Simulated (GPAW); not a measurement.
Records of electronic-structure calculations.

**Screening of a field by Ti2NOS MXene monolayer**

The cell holds 5 atoms: 1 S, 2 Ti, 1 N and 1 O. Cell: a = 3.051 Å, b = 3.051 Å, c = 22.982 Å, α = 90.0°, β = 90.0°, γ = 120.0°. Vacuum lies along c.

| Quantity | Value |
| --- | --- |
| method | GPAW, PAW setups; slab in vacuum (and 2 further levels or steps) |
| program | GPAW 26.7.0 |
| settings of one run | mode pw, cutoff 500 eV, PBE, k mesh (12, 12), fermi-dirac smearing, smearing width 0.05 eV, nbands 160, dipole on, probe 6.8 Å, vac 9 Å |
| cost | 10 runs, 43 min in all on 1 thread of Arm Neoverse V2, shared host (the runs of this entry) |
| notes | This run has no spin polarisation, although Ti can carry a moment. The cell holds an odd number of electrons, so without spin polarisation it must come out metallic and without a moment, whatever its true state. The layer’s cell and atoms come from the relaxation; spin-orbit coupling and temperature are left out. |
| work function, upper and lower face | 5.673 and 5.596 eV |
| dipole along the normal | -0.00374 e Å |
| induced dipole per field | 0.290 e Å per V/Å |
| out-of-plane polarisability per area, α/(ε0 A) | 6.50 Å |

The field induces 0.290 e Å per V/Å, a polarisable thickness α/(ε0 A) of 6.50 Å beside 4.98 Å between the outermost nuclei. A perfect conductor would give the distance between its two image planes; a dielectric of thickness t gives t(1 - 1/ε). The two faces differ by 0.077 eV, the step that the slab's dipole makes (e p/(ε0 A) gives 0.084 eV), so the dipole layer is needed.

[Hosts, paths, dates, database ids (printed as entryN), source tags and the programs' standing remarks are cut or masked in the printed files.]
